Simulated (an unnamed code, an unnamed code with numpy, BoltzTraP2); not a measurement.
# CsCuI2 (invented, CuAu-ordered zincblende type): deformation potentials from strained cells

Aim: how do the band edges of CsCuI2 (invented, CuAu-ordered zincblende type) move and split under small strains? The cell was relaxed beforehand at this level; its volume lies 12.7 % under that of the starting entry.

Main program and level: unnamed code; DFT PBE, scalar-relativistic, plane waves, PAW.

This is a report of a sequence of runs, with most program output left out.

### 1. Starting point

Symmetry: P-4m2, No. 115, tetragonal system. The conventional cell has a = 4.761 Å, b = 4.761 Å, c = 8.217 Å, α = 90.00°, β = 90.00°, γ = 90.00°. Nearest to Cs lie 4 I at 3.68 Å. Nearest to Cu lie 4 I at 2.71 Å. Nearest to I lie 2 Cu at 2.71 Å and 2 Cs at 3.68 Å. Farther neighbours and most contacts between anions are not listed.

### 2. Tighter thresholds

The runs that follow take small differences, which need a base closer to rest than an ordinary relaxation gives.

Contents of input.yaml:

```yaml
crystal:
  lattice:
    - [4.7607625705, 0.0, 0.0]
    - [0.0, 4.7607625705, 0.0]
    - [0.0, 0.0, 8.2171001947]
  atoms:
    - { symbol: Cs, position: [0.0, 0.0, 0.0] }
    - { symbol: Cu, position: [0.5, 0.5, 0.5] }
    - { symbol: I, position: [0.0, 0.5, 0.3422902256] }
    - { symbol: I, position: [0.5, 0.0, 0.6577097744] }
kpoints:
  mp_grid: { grid: [6, 6, 4] }
hamiltonian:
  xc: pbe
scf:
  occupations: { method: fixed }
output:
  forces: true
  stress: true
  eigenvalues: true
relax:
  adjacent_minimum: "off"
  f_tol: 0.001
  max_steps: 60
  cell: { stress_tol: 0.01 }
```

The run is started by

```sh
$ dft run input.yaml --threads 2 --pin off --max-ram 5120MiB --backend cpu --events-out ev --progress --plain --runs-dir out
```

Elapsed: 43 s, on 2 threads of Intel Xeon Platinum 8259CL at 2.50GHz (Skylake/Cascade Lake), shared host; peak memory 0.6 GiB; 84 s of CPU time.

Little changed from the start: no atom moved by 0.005 Å and no cell edge by 0.1 %.

Numbers from this step:

```yaml
free_energy: -27324.5680 eV
pressure: -0.001169 GPa
energy_per_atom: -6831.1420 eV
volume_per_atom: 46.55 Å³
vbm_k: 0.1667, 0.1667, 0
cbm_k: 0, 0, 0
gap_on_the_ground_state_mesh: 1.312 eV
direct_gap_on_the_ground_state_mesh: 1.364 eV
```

### 3. Effective masses

Central differences along 13 directions give the curvature at each extremum. Two step lengths are used, which the caption names.

Contents of input.yaml:

```yaml
crystal:
  lattice:
    - [4.7606899154, 0.0, 0.0]
    - [0.0, 4.7606899154, 0.0]
    - [0.0, 0.0, 8.2149608514]
  atoms:
    - { symbol: Cs, position: [0.0, 0.0, 0.0] }
    - { symbol: Cu, position: [0.5, 0.5, 0.5] }
    - { symbol: I, position: [0.0, 0.5, 0.3424236186] }
    - { symbol: I, position: [0.5, 0.0, 0.6575763814] }
kpoints:
  mp_grid: { grid: [6, 6, 4] }
hamiltonian:
  xc: pbe
scf:
  occupations: { method: gaussian, width: 0.01 }
  n_extra_bands: 10
output:
  eigenvalues: true
  eigenstates:
    kpoints:
      - [0.0, 0.0, 0.0]
      - [0.006061499, 0.0, 0.0]
      - [0.0, 0.006061499, 0.0]
      - [0.0, 0.0, 0.010459613]
      - [0.004286127, 0.004286127, 0.0]
      - [0.004286127, -0.004286127, 0.0]
      - [0.004286127, 0.0, 0.007396063]
      - [0.004286127, 0.0, -0.007396063]
      [... 151 more points cut here ...]
checkpoint:
  read: start.run
  write: ck
  compress: false
  write_wavefunctions: false
  write_every: 100000
```

The job ended after 49 s (2 threads; peak memory 0.9 GiB).

This step gave:

| Quantity | Value |
| --- | --- |
| gap | 1.278 eV |
| gap on the ground-state mesh | 1.313 eV |
| least direct gap at the extrema | 1.365 eV |

Principal masses from central differences at 0.008 and 0.03 1/Å; none where several bands meet, where no mass tensor could be fitted or where the gap at the point is too small for a parabola. Band extrema:

| band | point | k1 | k2 | k3 | valleys in the zone | degeneracy | E - E_VBM (eV) | direct gap there (eV) | m1 (m_e) | m2 (m_e) | m3 (m_e) | DOS mass of one valley (m_e) | conductivity mass (m_e) | non-parabolicity (1/eV) |
| --- | --- | --- | --- | --- | --- | --- | --- | --- | --- | --- | --- | --- | --- | --- |
| conduction | Γ | 0 | 0 | 0 | 1 | 1 | 1.278 | 1.365 | 0.286 | 0.286 | 0.357 | 0.308 | 0.306 | - |
| valence | Γ-M 0.21 | 0.1032 | 0.1032 | 0 | 4 | 1 | 0 | 1.705 | 1.52 | 1.85 | 2.87 | 2 | 1.94 | - |
| valence | Z | 0 | 0 | -0.5 | 1 | 2 | -0.0423 | 2.304 | - | - | - | - | - | - |

The refined gap is 1.278 eV, 34 meV under the value on the ground-state mesh, which misses an extremum. Spin–orbit coupling is left out, and with these heavy atoms it can move the edges and change the masses.

### 4. Strained cell: uniform, +0.5 %

Uniform scaling of the cell gives the volume potentials and the stiffness against it.

The cell differs from the one that the last finished run ended in (a 4.761 → 4.784 Å, b 4.761 → 4.784 Å, c 8.215 → 8.256 Å).

Contents of input.yaml:

```yaml
crystal:
  lattice:
    - [4.784493365, 0.0, 0.0]
    - [0.0, 4.784493365, 0.0]
    - [0.0, 0.0, 8.2560356557]
  atoms:
    - { symbol: Cs, position: [0.0, 0.0, 0.0] }
    - { symbol: Cu, position: [0.5, 0.5, 0.5] }
    - { symbol: I, position: [0.0, 0.5, 0.3424236186] }
    - { symbol: I, position: [0.5, 0.0, 0.6575763814] }
kpoints:
  mp_grid: { grid: [6, 6, 4] }
hamiltonian:
  xc: pbe
scf:
  occupations: { method: gaussian, width: 0.01 }
  n_extra_bands: 7
output:
  forces: true
  stress: true
  eigenvalues: true
  eigenstates:
    kpoints:
      - [0.0, 0.0, 0.0]
      - [-0.103234302, -0.103234302, 0.0]
      - [-0.103234302, 0.103234302, 0.0]
  write_potential: true
  volumetric_format: npy
relax:
  adjacent_minimum: "off"
  f_tol: 0.002
  max_steps: 30
```

The job ended after 38 s (2 threads; peak memory 0.61 GiB; 74 s of CPU time).

No atom moved by 0.005 Å in the relaxation.

From the run's Fermi level; bands 1 to 31 are filled. Levels at the listed points:

| k1 | k2 | k3 | band 29 (eV) | band 30 (eV) | band 31 (eV) | band 32 (eV) | band 33 (eV) | band 34 (eV) |
| --- | --- | --- | --- | --- | --- | --- | --- | --- |
| 0 | 0 | 0 | -0.7019 | -0.7019 | -0.7006 | 0.6453 | 2.126 | 2.776 |
| -0.1032 | -0.1032 | 0 | -0.9079 | -0.8361 | -0.6133 | 1.067 | 2.385 | 2.874 |
| -0.1032 | 0.1032 | 0 | -0.9079 | -0.8361 | -0.6133 | 1.067 | 2.385 | 2.874 |

The pressure is -0.22 GPa.

### 5. Strained cell: uniform, -0.5 %

The same strain reversed: the difference of the two runs gives the linear term.

The cell differs from the one that the last finished run ended in (a 4.784 → 4.737 Å, b 4.784 → 4.737 Å, c 8.256 → 8.174 Å).

Edit input.yaml of step 4 so:

```diff
@@ -2,5 +2,5 @@
   lattice:
-    - [4.784493365, 0.0, 0.0]
-    - [0.0, 4.784493365, 0.0]
-    - [0.0, 0.0, 8.2560356557]
+    - [4.7368864659, 0.0, 0.0]
+    - [0.0, 4.7368864659, 0.0]
+    - [0.0, 0.0, 8.1738860472]
   atoms:
```

Elapsed: 29 s, on 2 threads; peak memory 0.6 GiB.

Hardly anything moved in the relaxation; the energy changed by under 0.2 meV an atom.

From the run's Fermi level; bands 1 to 31 are filled. Levels at the listed points:

| k1 | k2 | k3 | band 29 (eV) | band 30 (eV) | band 31 (eV) | band 32 (eV) | band 33 (eV) | band 34 (eV) |
| --- | --- | --- | --- | --- | --- | --- | --- | --- |
| 0 | 0 | 0 | -0.7213 | -0.7213 | -0.7157 | 0.6671 | 2.082 | 2.855 |
| -0.1032 | -0.1032 | 0 | -0.9347 | -0.8605 | -0.6301 | 1.099 | 2.357 | 2.953 |
| -0.1032 | 0.1032 | 0 | -0.9347 | -0.8605 | -0.6301 | 1.099 | 2.357 | 2.953 |

The pressure is 0.24 GPa.

### 6. Strained cell: along x, +0.5 %

A stretch along x gives the potentials and stresses for that axis.

The cell differs from the one that the last finished run ended in (a 4.737 → 4.784 Å, b 4.737 → 4.761 Å, c 8.174 → 8.215 Å).

Edit input.yaml of step 5 so:

```diff
@@ -2,5 +2,5 @@
   lattice:
-    - [4.7368864659, 0.0, 0.0]
-    - [0.0, 4.7368864659, 0.0]
-    - [0.0, 0.0, 8.1738860472]
+    - [4.784493365, 0.0, 0.0]
+    - [0.0, 4.7606899154, 0.0]
+    - [0.0, 0.0, 8.2149608514]
   atoms:
```

Run time: 76 s. Hardware: 2 threads; peak memory 0.69 GiB; 2.5 min of CPU time.

Hardly anything moved in the relaxation; the energy changed by under 0.2 meV an atom.

From the run's Fermi level; bands 1 to 31 are filled. Levels at the listed points:

| k1 | k2 | k3 | band 29 (eV) | band 30 (eV) | band 31 (eV) | band 32 (eV) | band 33 (eV) | band 34 (eV) |
| --- | --- | --- | --- | --- | --- | --- | --- | --- |
| 0 | 0 | 0 | -0.7176 | -0.7088 | -0.7082 | 0.6528 | 2.111 | 2.804 |
| -0.1032 | -0.1032 | 0 | -0.9218 | -0.8485 | -0.6205 | 1.078 | 2.374 | 2.901 |
| -0.1032 | 0.1032 | 0 | -0.9218 | -0.8485 | -0.6205 | 1.078 | 2.374 | 2.901 |

### 7. Strained cell: along x, -0.5 %

The cell differs from the one that the last finished run ended in (a 4.784 → 4.737 Å).

Edit input.yaml of step 6 so:

```diff
@@ -2,3 +2,3 @@
   lattice:
-    - [4.784493365, 0.0, 0.0]
+    - [4.7368864659, 0.0, 0.0]
     - [0.0, 4.7606899154, 0.0]
```

Run time: 68 s. Hardware: 2 threads; peak memory 0.67 GiB.

Hardly anything moved in the relaxation; the energy changed by under 0.2 meV an atom.

From the run's Fermi level; bands 1 to 31 are filled. Levels at the listed points:

| k1 | k2 | k3 | band 29 (eV) | band 30 (eV) | band 31 (eV) | band 32 (eV) | band 33 (eV) | band 34 (eV) |
| --- | --- | --- | --- | --- | --- | --- | --- | --- |
| 0 | 0 | 0 | -0.7163 | -0.709 | -0.7065 | 0.6583 | 2.096 | 2.826 |
| -0.1032 | -0.1032 | 0 | -0.9221 | -0.8487 | -0.6245 | 1.087 | 2.366 | 2.925 |
| -0.1032 | 0.1032 | 0 | -0.9221 | -0.8487 | -0.6245 | 1.087 | 2.366 | 2.925 |

### 8. Strained cell: along z, +0.5 %

A stretch along z gives the potentials and stresses for that axis.

The cell differs from the one that the last finished run ended in (a 4.737 → 4.761 Å, c 8.215 → 8.256 Å).

Edit input.yaml of step 7 so:

```diff
@@ -2,5 +2,5 @@
   lattice:
-    - [4.7368864659, 0.0, 0.0]
+    - [4.7606899154, 0.0, 0.0]
     - [0.0, 4.7606899154, 0.0]
-    - [0.0, 0.0, 8.2149608514]
+    - [0.0, 0.0, 8.2560356557]
   atoms:
```

Run time: 25 s. Hardware: 2 threads; peak memory 0.6 GiB; 49 s of CPU time.

From the run's Fermi level; bands 1 to 31 are filled. Levels at the listed points:

| k1 | k2 | k3 | band 29 (eV) | band 30 (eV) | band 31 (eV) | band 32 (eV) | band 33 (eV) | band 34 (eV) |
| --- | --- | --- | --- | --- | --- | --- | --- | --- |
| 0 | 0 | 0 | -0.6994 | -0.6989 | -0.6989 | 0.6519 | 2.113 | 2.799 |
| -0.1032 | -0.1032 | 0 | -0.9067 | -0.8348 | -0.6156 | 1.077 | 2.378 | 2.899 |
| -0.1032 | 0.1032 | 0 | -0.9067 | -0.8348 | -0.6156 | 1.077 | 2.378 | 2.899 |

### 9. Strained cell: along z, -0.5 %

The cell differs from the one that the last finished run ended in (c 8.256 → 8.174 Å).

Edit input.yaml of step 8 so:

```diff
@@ -4,3 +4,3 @@
     - [0.0, 4.7606899154, 0.0]
-    - [0.0, 0.0, 8.2560356557]
+    - [0.0, 0.0, 8.1738860472]
   atoms:
```

It took 25 s on 2 threads; peak memory 0.6 GiB; 48 s of CPU time.

From the run's Fermi level; bands 1 to 31 are filled. Levels at the listed points:

| k1 | k2 | k3 | band 29 (eV) | band 30 (eV) | band 31 (eV) | band 32 (eV) | band 33 (eV) | band 34 (eV) |
| --- | --- | --- | --- | --- | --- | --- | --- | --- |
| 0 | 0 | 0 | -0.7241 | -0.7241 | -0.7169 | 0.6603 | 2.096 | 2.831 |
| -0.1032 | -0.1032 | 0 | -0.9356 | -0.8615 | -0.6277 | 1.089 | 2.363 | 2.928 |
| -0.1032 | 0.1032 | 0 | -0.9356 | -0.8615 | -0.6277 | 1.089 | 2.363 | 2.928 |

### 10. Deformation potentials

Levels of different cells share no zero. Differences between bands need none; single edges are taken against the potential at the nuclei and a deep semicore band.

This step: DFT PBE, scalar-relativistic, plane waves, PAW (unnamed code with numpy post-processing).

This step gave:

```
modulus for uniform scaling (Voigt)     : 15.5 GPa
conduction volume potential             : -3.091 eV, from the deepest semicore band
valence volume potential                : -1.804 eV, from the deepest semicore band
longitudinal constants                  : 20.6, 20.6, 29.3 GPa, along x, y and z of the run's Cartesian frame, ions relaxed
effective acoustic potentials           : 3.62, 2.02 eV, electrons and holes, as the scattering model takes them: the volume part, with a shear part where a uniaxial potential or b and d were obtained; below cubic symmetry the r.m.s. over the strain directions that were run, each counted once
bulk modulus                            : 13.1 GPa
volume deformation potential of the gap : -1.287 eV, dE_gap/dlnV
pressure coefficient of the gap         : 62.1 meV/GPa
```

Central differences at +-0.005; hydro per unit volume strain; mean over a degenerate set; potential at the nuclei: smooth potential under a Gaussian of 0.2 Å, mean over atoms; neither reference gives absolute potentials. Deformation, by row:

| strain | band | point | kx (Å⁻¹) | ky (Å⁻¹) | kz (Å⁻¹) | dE/d(strain), from the electrostatic potential at the nuclei (eV) | the same from the deepest semicore band (eV) | lowest branch less the mean (eV) | highest branch less the mean (eV) |
| --- | --- | --- | --- | --- | --- | --- | --- | --- | --- |
| hydro | conduction | Γ | 0 | 0 | 0 | -1.815 | -3.091 | - | - |
| hydro | valence | Γ-M 0.21 | -0.136 | -0.136 | 0 | -0.528 | -1.804 | - | - |
| xx | conduction | Γ | 0 | 0 | 0 | -1.793 | -2.358 | - | - |
| xx | valence | Γ-M 0.21 | -0.136 | -0.136 | 0 | -0.841 | -1.406 | - | - |
| zz | conduction | Γ | 0 | 0 | 0 | -1.837 | -4.537 | - | - |
| zz | valence | Γ-M 0.21 | -0.136 | -0.136 | 0 | 0.215 | -2.485 | - | - |

One per cent more volume, by uniform scaling, moves the gap of 1.28 eV by -13 meV.

### 11. Summary of results

| Property | Result |
| --- | --- |
| modulus for uniform scaling (Voigt) | 15.5 GPa |
| conduction volume potential | -3.091 eV, from the deepest semicore band |
| valence volume potential | -1.804 eV, from the deepest semicore band |
| longitudinal constants | 20.6, 20.6, 29.3 GPa, along x, y and z of the run's Cartesian frame, ions relaxed |
| effective acoustic potentials | 3.62, 2.02 eV, electrons and holes, as the scattering model takes them: the volume part, with a shear part where a uniaxial potential or b and d were obtained; below cubic symmetry the r.m.s. over the strain directions that were run, each counted once |
| bulk modulus | 13.1 GPa |
| volume deformation potential of the gap | -1.287 eV, dE_gap/dlnV |
| pressure coefficient of the gap | 62.1 meV/GPa |

**Reading.** The gap changes by -1.29 eV per unit of uniform volume strain, and by 62 meV per GPa of hydrostatic pressure. Uniform shrinking of the cell opens the gap. Pressure strains the axes unevenly, so the pressure coefficient follows from the strain along each axis and is not the volume potential over the bulk modulus. Differences between bands need no reference. Shifts of a single edge depend on the reference, and neither one used here is absolute. Spin–orbit coupling is left out, which can shift and split bands of the heavier elements. The structure was built on a prototype and is not known to exist; its stability against other structures was not tested. Below cubic symmetry pressure strains the axes unequally, so the pressure coefficient is built from the potentials along the axes and differs from −a/B.

[Launcher and loader lines and one remark on files are left out of these logs.]

[Logs are printed without paths, hosts, clocks, repeated set-up lines and the standing remarks that a program may print on its own settings, such as how far it seeks lower states.]

[Hosts, paths, dates, database ids (printed as entryN), source tags and the programs' standing remarks are cut or masked in the printed files.]
